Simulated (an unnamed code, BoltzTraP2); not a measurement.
## KAgBr2 (invented, alpha-NaFeO2 type): polar coupling, polarons and model mobilities: linear response at Γ

unnamed code; DFT PBEsol, scalar-relativistic, plane waves, PAW.

Polar scattering is set by the two dielectric constants and the longitudinal optical modes, which linear response at the zone centre gives.

Contents of input.yaml:

```yaml
crystal:
  lattice:
    - [2.1569299004, 1.2453042138, 6.9334072481]
    - [-2.1569299004, 1.2453042138, 6.9334072481]
    - [0.0, -2.4906079621, 6.9334073317]
  atoms:
    - { symbol: K, position: [1.0, 0.0, 0.0] }
    - { symbol: Ag, position: [0.5, 0.5, 0.5] }
    - { symbol: Br, position: [0.2360985182, 0.2360985182, 0.2360985182] }
    - { symbol: Br, position: [0.7639014818, 0.7639014818, 0.7639014818] }
kpoints:
  mp_grid: { grid: [9, 9, 9] }
hamiltonian:
  xc: pbesol
scf:
  occupations: { method: fixed }
output:
  eigenvalues: true
phonons:
  method: dfpt
  dielectric: true
  rigid_motions: translations
```

The run is started by

```sh
$ dft run input.yaml --threads 2 --pin off --max-ram 5120MiB --backend cpu --events-out ev --progress --plain --runs-dir out
```

**Question.** What does this run give for the Born charge?

Neutrality makes the Born charges add up to zero. The most electronegative element, Br, alone carries negative charge. Symmetry leaves 3 kinds of site among the 4 atoms, and equivalent atoms share their principal values.

ε∞:

```
4.04 0.00 0.00
0.00 4.04 0.00
0.00 0.00 3.54
```

ε₀ (ions relaxed, fixed cell):

```
8.75 0.00 0.00
0.00 8.75 0.00
0.00 0.00 7.49
```

Born charge (rows field, columns displacement) (e), principal values of the symmetric part by kind of site:

| atom | atoms with these values | low | middle | high | mean |
| --- | --- | --- | --- | --- | --- |
| K1 | 1 | 1.07 | 1.07 | 1.50 | 1.21 |
| Ag2 | 1 | 0.86 | 1.55 | 1.55 | 1.32 |
| Br3 | 2 | -1.31 | -1.31 | -1.18 | -1.27 |

In full for Br3:

```
-1.31  0.00  0.00
 0.00 -1.31  0.00
 0.00  0.00 -1.18
```

Transverse modes. Lines of the infrared spectrum (strongest = 100):

| position (cm⁻¹) | label | IR intensity ((D/A)^2/amu), degenerate modes summed, relative |
| --- | --- | --- |
| 66 | Eu | 33 |
| 68 | Eg | 0.0 |
| 71 | A2u | 17 |
| 115 | Eu | 100 |
| 120 | A1g | 0.0 |
| 134 | A2u | 53 |

No LO-TO term; unit eigenvectors of the mass-weighted matrix. Modes at Γ, with each element's share of the kinetic energy:

| mode | frequency (cm⁻¹) | symmetry | K % | Ag % | Br % |
| --- | --- | --- | --- | --- | --- |
| 1 | 0.0 | - | 13 | 35 | 52 |
| 2 | 0.0 | - | 13 | 35 | 52 |
| 3 | 0.0 | - | 13 | 35 | 52 |
| 4 | 66.1 | Eu | 14 | 64 | 22 |
| 5 | 66.1 | Eu | 14 | 64 | 22 |
| 6 | 67.9 | Eg | 0 | 0 | 100 |
| 7 | 67.9 | Eg | 0 | 0 | 100 |
| 8 | 71.0 | A2u | 1 | 63 | 36 |
| 9 | 114.9 | Eu | 73 | 1 | 26 |
| 10 | 114.9 | Eu | 73 | 1 | 26 |
| 11 | 119.5 | A1g | 0 | 0 | 100 |
| 12 | 133.8 | A2u | 86 | 2 | 12 |

Displacements in mode 4 (66.1 cm⁻¹), the largest set to 1:
```
K1   0.00 -0.78  0.00
Ag2  0.00  1.00  0.00
Br3  0.00 -0.48  0.00
Br4  0.00 -0.48  0.00
```

Displacements in mode 12 (133.8 cm⁻¹), the largest set to 1:
```
K1   0.00  0.00  1.00
Ag2  0.00  0.00 -0.09
Br3  0.00  0.00 -0.18
Br4  0.00  0.00 -0.18
```

Run time: 3.5 min on 2 threads of AMD EPYC 9R45 (Zen 5), shared host (unnamed code, DFPT phonons, PBEsol, KAgBr2, 4 atoms, k-mesh 9×9×9, cutoff 420 eV).

[Launcher and loader lines and one remark on files are left out of these logs.]

[Logs are printed without paths, hosts, clocks, repeated set-up lines and the standing remarks that a program may print on its own settings, such as how far it seeks lower states.]

[Hosts, paths, dates, database ids (printed as entryN), source tags and the programs' standing remarks are cut or masked in the printed files.]
